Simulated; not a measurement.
**Dielectric response of SrZrO3 (001), SrO faces films**

Aim: the electronic and static ε of perovskite SrZrO3 (001), SrO faces from films of several thicknesses in a field.

Calculated with an electronic-structure code; plane-wave DFT, PBE, built-in PAW, in the first sound run; inputs show where later runs differ.

## (1) The structure

The cell holds 12 atoms: 3 Sr, 7 O and 2 Zr. Cell: a = 4.100 Å, b = 4.100 Å, c = 26.200 Å, α = 90.0°, β = 90.0°, γ = 90.0°. It derives from SrZrO3 (perovskite SrZrO3). Vacuum lies along c.

## (2) Relaxing the film, 12 atoms, units 2

The structure is relaxed first, because levels and dipoles at a surface follow the positions of the outer atoms.

File input.yaml:

```yaml
crystal:
  lattice:
    - [4.1, 0.0, 0.0]
    - [0.0, 4.1, 0.0]
    - [0.0, 0.0, 26.2]
  atoms:
    - { symbol: Sr, position: [0.0, 0.0, 0.3435114504] }
    - { symbol: O, position: [0.5, 0.5, 0.3435114504] }
    - { symbol: Zr, position: [0.5, 0.5, 0.4217557252] }
    - { symbol: O, position: [0.0, 0.5, 0.4217557252] }
    - { symbol: O, position: [0.5, 0.0, 0.4217557252] }
    - { symbol: Sr, position: [0.0, 0.0, 0.5] }
    - { symbol: O, position: [0.5, 0.5, 0.5] }
    - { symbol: Zr, position: [0.5, 0.5, 0.5782442748] }
    - { symbol: O, position: [0.0, 0.5, 0.5782442748] }
    - { symbol: O, position: [0.5, 0.0, 0.5782442748] }
    - { symbol: Sr, position: [0.0, 0.0, 0.6564885496] }
    - { symbol: O, position: [0.5, 0.5, 0.6564885496] }
kpoints:
  mp_grid: { grid: [6, 6, 1] }
hamiltonian:
  xc: pbe
scf:
  occupations: { method: fixed }
  convergence: { dr2_threshold: 1.0e-09 }
efield:
  axis: 3
  dipole_correction: true
  ramp_position: 0.97
  ramp_width: 0.06
relax:
  f_tol: 0.003
  max_steps: 100
output:
  write_potential: true
  write_density: true
  volumetric_format: npy
```

Run with:

```
$ dft run input.yaml --threads 4 --pin off --max-ram 16384MiB --backend cpu --events-out ev --progress --plain --runs-dir out
```

Numbers of over 12 decimals in the logs are rounded to 6 here.

Output:

```text
Engine: dft, aarch64-unknown-linux-gnu
Pseudopotentials: kind: paw
Pseudopotential: Sr, paw, valence charge 10, recommended cutoff 420 eV (normal), Sr.paw
Pseudopotential: O, paw, valence charge 6, recommended cutoff 420 eV (normal), O.paw
Pseudopotential: Zr, paw, valence charge 12, recommended cutoff 420 eV (normal), Zr.paw
Functional definition: PBE
  parameter kappa = 0.804
  parameter beta = 0.066725
  exchange = pbe_x(kappa = kappa, mu = beta*pi^2/3)
  correlation = pbe_c(beta = beta)
Crystal: 12 atoms, lattice volume = 440.422 Å³
Basis set: ecut = 420 eV, 8591 PW (Γ), exchange–correlation on 60×60×360 points (8 copies of the dense FFT grid, shifted against one another)
Bands: 60, of which v1, the nominal top of the filled ones, is band 48 counted from 1 (47 counted from 0)
Symmetry: 8 space group operations
k-points: 10 of 36
Non-local potential: Sr, projectors of the file, l = 0: 3, l = 1: 2, l = 2: 2
Non-local potential: O, projectors of the file, l = 0: 2, l = 1: 2, l = 2: 1
Non-local potential: Zr, projectors of the file, l = 0: 3, l = 1: 2, l = 2: 2, l = 3: 2
PAW form: soft (Blöchl's): semilocal exchange-correlation on the pseudo side does not see the compensation charge
PAW one-centre angular grid: Sr, 110 points (default); XC on 64 Gauss nodes
PAW one-centre angular grid: O, 110 points (default); XC on 64 Gauss nodes
PAW one-centre angular grid: Zr, 590 points (default); XC on 64 Gauss nodes
Initial density: superposition of atomic densities (neutral atoms: chi_scale 0, normalization atom), corrected by the library's trained network
Initial wavefunctions: pseudopotential atomic-orbital guess
Functional: x = pbe(κ = 0.804, μ = 0.219515), c = pbe(β = 0.066725)
SCF iter   1: F=—  HF=-22990.783018 eV  |F-HF|=—  |Δ(HF+E_count)|=         —  Δρ=1.18e-3  dr2=1.01e-2  ethr=1.77e-3  p=0.000 e·Å  D=5.07e-14 V/Å  ΔV_dip=-0.00 eV  dr2_dipole=3.33e-11  V_vac-E_F(+/−)=3.55/3.55 eV  ⟨swp⟩=5.9  Hψ=2459  notcnv=0  defer=89
efield: sawtooth ramp at fractional position 0.9700 (set: `efield.ramp_position`, or a place that a band, a saddle search or an elastic batch's reference lends), width 0.0600; the density the first Hamiltonian is built on has a dipole p = 0.000 e·Å; the dipole correction subtracts the counter field D = 5.07e-14 V/Å, which shifts the + side's vacuum level by -0.00 eV against the − side's; the planar-averaged density in the ramp window peaks in size at 1.3e-5 e/Å³
preconditioner: auto → Resta (q_TF=auto, 2.117 Å⁻¹)  ε∞=2.4  [insulator: Δε(μ)=2.094 eV  Ē_g=12.727 eV  n_scr=68 (ndim 8)  ℏωp=15.2 eV  f_vac=0.568  ε∞_Penn≈2.4  vacuum switching on, ρ_ref=1.2e-2 e/Å³]
SCF iter   2: F=—  HF=-22990.788222 eV  |F-HF|=—  |Δ(HF+E_count)|=   5.20e-3  Δρ=8.00e-4  dr2=2.83e-3  ethr=1.05e-5  p=0.000 e·Å  D=1.41e-6 V/Å  ΔV_dip=-0.00 eV  dr2_dipole=2.22e-11  V_vac-E_F(+/−)=3.43/3.43 eV  ⟨swp⟩=4.0  Hψ=1370  notcnv=0  defer=100
density mixer auto → msr1: gapped (density of states about μ 0.06 of a free-electron gas's, 68 screened modes)
SCF iter   3: F=—  HF=-22990.789310 eV  |F-HF|=—  |Δ(HF+E_count)|=   1.09e-3  Δρ=4.33e-4  dr2=1.08e-3  ethr=2.95e-6  p=-0.000 e·Å  D=-1.88e-7 V/Å  ΔV_dip=0.00 eV  dr2_dipole=3.74e-11  V_vac-E_F(+/−)=3.37/3.37 eV  ⟨swp⟩=3.0  Hψ=878  notcnv=0  defer=100
SCF iter   4: F=—  HF=-22990.789504 eV  |F-HF|=—  |Δ(HF+E_count)|=   1.94e-4  Δρ=1.18e-4  dr2=7.58e-5  ethr=1.13e-6  p=-0.000 e·Å  D=-1.80e-6 V/Å  ΔV_dip=0.00 eV  dr2_dipole=8.67e-11  V_vac-E_F(+/−)=3.31/3.31 eV  ⟨swp⟩=3.0  Hψ=823  notcnv=0  defer=100
SCF iter   5: F=—  HF=-22990.789531 eV  |F-HF|=—  |Δ(HF+E_count)|=   2.63e-5  Δρ=7.35e-5  dr2=2.23e-5  ethr=7.90e-8  p=0.000 e·Å  D=7.86e-8 V/Å  ΔV_dip=-0.00 eV  dr2_dipole=2.07e-12  V_vac-E_F(+/−)=3.29/3.29 eV  ⟨swp⟩=2.0  Hψ=823  notcnv=0  defer=100
SCF iter   6: F=—  HF=-22990.789516 eV  |F-HF|=—  |Δ(HF+E_count)|=   1.45e-5  Δρ=1.62e-5  dr2=1.36e-6  ethr=2.32e-8  p=0.000 e·Å  D=3.44e-7 V/Å  ΔV_dip=-0.00 eV  dr2_dipole=2.95e-12  V_vac-E_F(+/−)=3.29/3.29 eV  ⟨swp⟩=2.0  Hψ=782  notcnv=0  defer=97
SCF iter   7: F=—  HF=-22990.789853 eV  |F-HF|=—  |Δ(HF+E_count)|=   3.37e-4  Δρ=6.40e-6  dr2=1.89e-7  ethr=1.41e-9  p=-0.000 e·Å  D=-1.38e-7 V/Å  ΔV_dip=0.00 eV  dr2_dipole=5.02e-13  V_vac-E_F(+/−)=3.29/3.29 eV  ⟨swp⟩=2.0  Hψ=953  notcnv=0  defer=95
SCF iter   8: F=—  HF=-22990.789853 eV  |F-HF|=—  |Δ(HF+E_count)|=   4.35e-7  Δρ=1.76e-6  dr2=1.29e-8  ethr=1.97e-10  p=0.000 e·Å  D=5.46e-8 V/Å  ΔV_dip=-0.00 eV  dr2_dipole=1.56e-13  V_vac-E_F(+/−)=3.29/3.29 eV  ⟨swp⟩=2.1  Hψ=802  notcnv=0  defer=95
SCF iter   9: F=—  HF=-22990.789853 eV  |F-HF|=—  |Δ(HF+E_count)|=   2.69e-8  Δρ=1.42e-6  dr2=7.94e-9  ethr=1.35e-11  p=-0.000 e·Å  D=-6.02e-8 V/Å  ΔV_dip=0.00 eV  dr2_dipole=2.18e-13  V_vac-E_F(+/−)=3.29/3.29 eV  ⟨swp⟩=2.0  Hψ=911  notcnv=0  defer=95
SCF iter  10: F=-22990.789853 eV  HF=-22990.789853 eV  |F-HF|=3.20e-10  |Δ(HF+E_count)|=  9.60e-10  Δρ=2.37e-7  dr2=2.15e-10  ethr=1.04e-12  p=0.000 e·Å  D=3.19e-9 V/Å  ΔV_dip=-0.00 eV  dr2_dipole=4.45e-15  V_vac-E_F(+/−)=3.29/3.29 eV  ⟨swp⟩=7.6  Hψ=4045  notcnv=0
SCF 1 converged in 10 iterations: F = -22990.789853 eV  dr2 = 2.15e-10
  greatest PAW one-centre occupation: 0.995 electrons in one spin orbital (limit 2), on the Zr atom at site 2 (counted from 0), in its partial waves of l = 0
relax step   1: F+E_penalty+E_count = -22990.78985326 eV  Δ(F+E_penalty+E_count) = +0.000e0 eV  max|allowed force component| = 1.707e0 eV/Å  Δτ_max = 0.0000 Å  (10 SCF iters, accepted)
Initial density: handed on by an earlier stage of this run
Initial wavefunctions: those handed on with the density
iter 1 solved again at ethr=6.80e-4 eV; its pass at ethr=3.10e-3 eV (dr2=6.52e-1 eV) is discarded
SCF iter   1: F=—  HF=-22991.352844 eV  |F-HF|=—  |Δ(HF+E_count)|=         —  Δρ=6.40e-3  dr2=6.63e-1  ethr=6.80e-4  p=0.000 e·Å  D=3.19e-9 V/Å  ΔV_dip=-0.00 eV  dr2_dipole=9.41e-13  V_vac-E_F(+/−)=3.41/3.41 eV  ⟨swp⟩=1.0  Hψ=2294  notcnv=0  defer=87
efield: sawtooth ramp at fractional position 0.9700 (set: `efield.ramp_position`, or a place that a band, a saddle search or an elastic batch's reference lends), width 0.0600; the density the first Hamiltonian is built on has a dipole p = 0.000 e·Å; the dipole correction subtracts the counter field D = 3.19e-9 V/Å, which shifts the + side's vacuum level by -0.00 eV against the − side's; the planar-averaged density in the ramp window peaks in size at 4.3e-6 e/Å³
[...]
relax step   4: F+E_penalty+E_count = -22991.26133528 eV  Δ(F+E_penalty+E_count) = -1.251e-2 eV  max|allowed force component| = 7.155e-2 eV/Å  Δτ_max = 0.0225 Å  (9 SCF iters, accepted)
[...]
relax step   5: F+E_penalty+E_count = -22991.26282155 eV  Δ(F+E_penalty+E_count) = -1.486e-3 eV  max|allowed force component| = 5.841e-2 eV/Å  Δτ_max = 0.0075 Å  (9 SCF iters, accepted)
[...]
relax step   6: F+E_penalty+E_count = -22991.26396861 eV  Δ(F+E_penalty+E_count) = -1.147e-3 eV  max|allowed force component| = 2.848e-2 eV/Å  Δτ_max = 0.0110 Å  (9 SCF iters, accepted)
SCF iter   1: F=—  HF=-22991.263744 eV  |F-HF|=—  |Δ(HF+E_count)|=         —  Δρ=9.30e-5  dr2=1.61e-4  ethr=9.43e-7  p=-0.000 e·Å  D=-2.27e-7 V/Å  ΔV_dip=0.00 eV  dr2_dipole=8.20e-13  V_vac-E_F(+/−)=4.42/4.42 eV  ⟨swp⟩=2.2  Hψ=998  notcnv=0  defer=99
efield: sawtooth ramp at fractional position 0.9700 (set: `efield.ramp_position`, or a place that a band, a saddle search or an elastic batch's reference lends), width 0.0600; the density the first Hamiltonian is built on has a dipole p = -0.000 e·Å; the dipole correction subtracts the counter field D = -2.27e-7 V/Å, which shifts the + side's vacuum level by +0.00 eV against the − side's; the planar-averaged density in the ramp window peaks in size at 5.4e-6 e/Å³
preconditioner: auto → Resta (q_TF=auto, 2.117 Å⁻¹)  ε∞=2.3  [insulator: Δε(μ)=3.158 eV  Ē_g=13.125 eV  n_scr=68 (ndim 8)  ℏωp=15.2 eV  f_vac=0.572  ε∞_Penn≈2.3  vacuum switching on, ρ_ref=1.2e-2 e/Å³]
SCF iter   2: F=—  HF=-22991.263703 eV  |F-HF|=—  |Δ(HF+E_count)|=   4.17e-5  Δρ=6.71e-5  dr2=1.83e-5  ethr=1.68e-7  p=-0.000 e·Å  D=-4.02e-8 V/Å  ΔV_dip=0.00 eV  dr2_dipole=6.04e-14  V_vac-E_F(+/−)=4.42/4.42 eV  ⟨swp⟩=2.0  Hψ=890  notcnv=0  defer=84  κ⁻¹=1.0e0(r=1)
density mixer auto → broyden: gapped, where msr1 would fit the directions that read negative (density of states about μ 0.01 of a free-electron gas's, 68 screened modes)
SCF iter   3: F=—  HF=-22991.263693 eV  |F-HF|=—  |Δ(HF+E_count)|=   9.57e-6  Δρ=3.76e-5  dr2=6.66e-6  ethr=1.91e-8  p=0.000 e·Å  D=9.34e-9 V/Å  ΔV_dip=-0.00 eV  dr2_dipole=5.03e-15  V_vac-E_F(+/−)=4.42/4.42 eV  ⟨swp⟩=2.0  Hψ=858  notcnv=0  defer=78  κ⁻¹=1.5e-1(r=2)
SCF iter   4: F=—  HF=-22991.264035 eV  |F-HF|=—  |Δ(HF+E_count)|=   3.42e-4  Δρ=1.13e-5  dr2=3.37e-7  ethr=6.94e-9  p=0.000 e·Å  D=2.84e-8 V/Å  ΔV_dip=-0.00 eV  dr2_dipole=6.48e-18  V_vac-E_F(+/−)=4.42/4.42 eV  ⟨swp⟩=2.0  Hψ=770  notcnv=0  defer=68  κ⁻¹=5.8e-3(r=3)
SCF iter   5: F=—  HF=-22991.264035 eV  |F-HF|=—  |Δ(HF+E_count)|=   1.59e-8  Δρ=4.27e-6  dr2=4.87e-8  ethr=3.51e-10  p=0.000 e·Å  D=3.03e-8 V/Å  ΔV_dip=-0.00 eV  dr2_dipole=1.08e-16  V_vac-E_F(+/−)=4.42/4.42 eV  ⟨swp⟩=2.0  Hψ=789  notcnv=0  defer=68  κ⁻¹=1.1e-3(r=4)
SCF iter   6: F=—  HF=-22991.264035 eV  |F-HF|=—  |Δ(HF+E_count)|=   1.52e-9  Δρ=1.71e-6  dr2=6.46e-9  ethr=5.07e-11  p=0.000 e·Å  D=3.23e-8 V/Å  ΔV_dip=-0.00 eV  dr2_dipole=1.09e-17  V_vac-E_F(+/−)=4.42/4.42 eV  ⟨swp⟩=2.0  Hψ=872  notcnv=0  defer=68  κ⁻¹=6.2e-5(r=5)
SCF iter   7: F=-22991.264035 eV  HF=-22991.264035 eV  |F-HF|=2.98e-10  |Δ(HF+E_count)|=   2.05e-9  Δρ=3.44e-7  dr2=3.07e-10  ethr=1.04e-12  p=0.000 e·Å  D=3.19e-8 V/Å  ΔV_dip=-0.00 eV  dr2_dipole=1.10e-16  V_vac-E_F(+/−)=4.42/4.42 eV  ⟨swp⟩=9.0  Hψ=3951  notcnv=0
SCF 7 converged in 7 iterations: F = -22991.264035 eV  dr2 = 3.07e-10
relax step   7: F+E_penalty+E_count = -22991.26403507 eV  Δ(F+E_penalty+E_count) = -6.646e-5 eV  max|allowed force component| = 2.195e-3 eV/Å  Δτ_max = 0.0012 Å  (7 SCF iters, accepted)
NSCF: frozen V_eff on 10 k-points
the band table was solved once a step of the walk had ended and its energy, with any forces and stress, was formed, with the checks that follow a solve (3846 applications of the Hamiltonian). They found nothing against the state; the energy, forces and stress were not computed again (output.eigenvalues in the input reference)
WARN: The output density's exchange-correlation potential varies sharply where the density is thin. Do not read a vacuum level from v_tot or v_xc, or from such a field of the output density. On a cell that repeats whose density bears no net charge and no dipole along the vacuum's axis use v_es (v_loc + v_h of the components); under efield.dipole_correction with no amplitude use v_es + v_field, which holds any externa [...]
SCF converged after 7 iterations
Stability not checked: this state was not tested for a lower state beside it, because the mixer in use, unlike msr1, does not test its closes by its own steps (another_mixer; see scf.mixing.algorithm and scf.lower_state_search)
Free energy (F): -22991.264035 eV
Harris-Foulkes:  -22991.264035 eV  (|F-HF|=2.98e-10)
Internal energy: -22991.264035 eV  (E = F + TS)
E sigma→0 (E₀):  -22991.264035 eV
Fermi energy:    0.957240 eV
Dipole field:    D = 0.000000 V/Å  (p = 0.000000 e·Å, saw-weighted, corrected)
Work function:   Φ+ = 4.4244 eV   Φ− = 4.4244 eV
Levels:          The Fermi level and band energies are counted from a zero that moves with the ramp; work functions are not
--- Per-component energies (eV) ---
  E_band       = -1173.387049
  E_kinetic    = 2637.704385
  E_local      = -90915.267707  (includes V_loc(G=0)·N_el)
  E_nonlocal   = 1090.726898
  E_hartree    = 44039.853632
  E_xc         = -1368.874846
  E_vxc        = -1538.671326  (∫ρ·V_xc dr)
  E_paw        = -15094.683262  (= ΣΔE_a)
  E_vpaw       = -527.604424  (= ΣTr[D̂ρ^β])
  E_aug_tail   = 0.017247  (compensation charges beyond the density's cutoff)
  E_efield     = 0.000000  (sawtooth field / dipole correction)
  E_vefield    = -0.000000  (∫n·V_field dr)
  E_ewald      = 36619.259618
  E_smearing   = -0.000000  (= −TS)
  E_closure    = -0.000000  (closes the sum)
  Σ components = -22991.264035   (vs F -22991.264035, Δ=0.00e0)
--- Forces (eV/Å), atoms counted from 1 ---
  atom   1  Sr     0.00000000    -0.00000000     0.00174146
  atom   2  O      0.00000000     0.00000000     0.00219518
  atom   3  Zr    -0.00000000     0.00000000    -0.00084770
  atom   4  O      0.00000000     0.00000000    -0.00011559
  atom   5  O     -0.00000000     0.00000000    -0.00011559
  atom   6  Sr    -0.00000000     0.00000000    -0.00000005
  atom   7  O     -0.00000000    -0.00000000    -0.00000176
  atom   8  Zr     0.00000000    -0.00000000     0.00084813
  atom   9  O     -0.00000000    -0.00000000     0.00011633
  atom  10  O      0.00000000    -0.00000000     0.00011633
  atom  11  Sr    -0.00000000     0.00000000    -0.00174227
  atom  12  O     -0.00000000    -0.00000000    -0.00219463
  max |Σ_I F_I| component: 1.65e-7 eV/Å
--- Band table (eV; the first three rows and the last of 10) ---
  k-point 0: bands = [... 44 lower, 0.4341, 0.7053, 0.7053, 0.8669, 4.1167, 4.2365, 4.2490, 4.3795, ... 8 higher]
  k-point 1: bands = [... 44 lower, 0.4433, 0.4628, 0.6499, 0.9372, 4.3959, 4.4695, 4.8578, 4.9795, ... 8 higher]
  k-point 2: bands = [... 44 lower, 0.4820, 0.5588, 0.7751, 0.9299, 5.0632, 5.0935, 5.2957, 6.1053, ... 8 higher]
  k-point 9: bands = [... 44 lower, 0.5626, 0.8553, 0.8553, 0.8592, 6.4873, 6.4873, 6.5714, 6.5714, ... 8 higher]
--- Relaxed structure (7 steps of the walk, 7 accepted, 0 SCFs on fresh bases) ---
  F+E_penalty+E_count = -22991.26403507 eV   max|allowed force component| = 2.195e-3 eV/Å
  atoms:
    - { symbol: Sr, position: [6.975900545571091e-18, 0, 0.349130] }
    - { symbol: O, position: [0.5, 0.5, 0.339073] }
    - { symbol: Zr, position: [0.5, 0.5, 0.417906] }
    - { symbol: O, position: [-2.8584163249157793e-18, 0.5, 0.419453] }
    - { symbol: O, position: [0.5, 0, 0.419453] }
    - { symbol: Sr, position: [0, 0, 0.500000] }
    - { symbol: O, position: [0.5, 0.5, 0.500000] }
    - { symbol: Zr, position: [0.5, 0.5, 0.582094] }
    - { symbol: O, position: [2.8584094588491854e-18, 0.5, 0.580547] }
    - { symbol: O, position: [0.5, 0, 0.580547] }
    - { symbol: Sr, position: [-6.975894029870443e-18, 0, 0.650870] }
    - { symbol: O, position: [0.5, 0.5, 0.660927] }
```

Elapsed: 44 s, on 4 threads of Arm Neoverse V1, shared host; peak memory 0.95 GiB; 2.8 min of CPU time.

Step by step:

```tsv
step	energy less that of the first step (eV)	largest force component (eV/Å)
1	0.0000	1.7065
2	-0.4294	0.7725
3	-0.4590	0.4981
4	-0.4715	0.0716
5	-0.4730	0.0584
6	-0.4741	0.0285
7	-0.4742	0.0022
```

The run keeps the 8 symmetry operations that it works with, so distortions that break them were not tested.

The atoms that moved most (Å):

```tsv
atom	dx	dy	dz	length
Sr1	0.000	0.000	0.147	0.147
Sr11	0.000	0.000	-0.147	0.147
O12	0.000	0.000	0.116	0.116
O2	0.000	0.000	-0.116	0.116
Zr3	0.000	0.000	-0.101	0.101
Zr8	0.000	0.000	0.101	0.101
O4	0.000	0.000	-0.060	0.060
O5	0.000	0.000	-0.060	0.060
```

The relaxed structure:

```cif
data_structure
_symmetry_space_group_name_H-M 'P 1'
_symmetry_Int_Tables_number 1
_cell_length_a 4.1000
_cell_length_b 4.1000
_cell_length_c 26.2000
_cell_angle_alpha 90.000
_cell_angle_beta 90.000
_cell_angle_gamma 90.000
_cell_volume 440.42
loop_
_atom_site_label
_atom_site_type_symbol
_atom_site_fract_x
_atom_site_fract_y
_atom_site_fract_z
_atom_site_occupancy
Sr1 Sr 0.00000 0.00000 0.34913 1
O2 O 0.50000 0.50000 0.33907 1
Zr3 Zr 0.50000 0.50000 0.41791 1
O4 O 0.00000 0.50000 0.41945 1
O5 O 0.50000 0.00000 0.41945 1
Sr6 Sr 0.00000 0.00000 0.50000 1
O7 O 0.50000 0.50000 0.50000 1
Zr8 Zr 0.50000 0.50000 0.58209 1
O9 O 0.00000 0.50000 0.58055 1
O10 O 0.50000 0.00000 0.58055 1
Sr11 Sr 0.00000 0.00000 0.65087 1
O12 O 0.50000 0.50000 0.66093 1
```

Numbers from this step:

```
gap on the k-mesh             : 3.159 eV
dipole along the normal       : 1.01e-7 e·Å
ionisation energy, upper face : 4.424 eV
electron affinity, upper face : 1.265 eV
```

Running mean over 4.1 Å of the planar mean; the ramp of the sawtooth is left out. The electron's electrostatic potential energy less the highest filled level by z:

```tsv
z (Å)	electron's electrostatic potential energy less the highest filled level (eV)
4	4.42
5	4.41
6	4.27
7	2.02
8	-0.772
9	-3.77
10	-5.94
11	-6.40
12	-6.01
13	-5.25
14	-5.90
15	-6.42
16	-6.03
17	-4.57
18	-1.08
19	1.17
20	4.15
21	4.40
22	4.42
23	4.42
```

The relaxation took 7 steps and lowered the energy by 0.47 eV; the largest force on the free atoms ends at 0.0022 eV/Å.

The gap is 3.16 eV, with the valence edge 4.42 eV and the conduction edge 1.26 eV under the upper vacuum level.

(Continued in part 2 of 6.)

[Logs are printed without paths, hosts, clocks, repeated set-up lines and the standing remarks that a program may print on its own settings, such as how far it seeks lower states.]

[Hosts, paths, dates, database ids (printed as entryN), source tags and the programs' standing remarks are cut or masked in the printed files.]

[Maps of the electrostatic potential energy from the program leave out the sawtooth potential of an applied field or a dipole correction, so their vacuum need not be flat; planar profiles and work functions include it.]
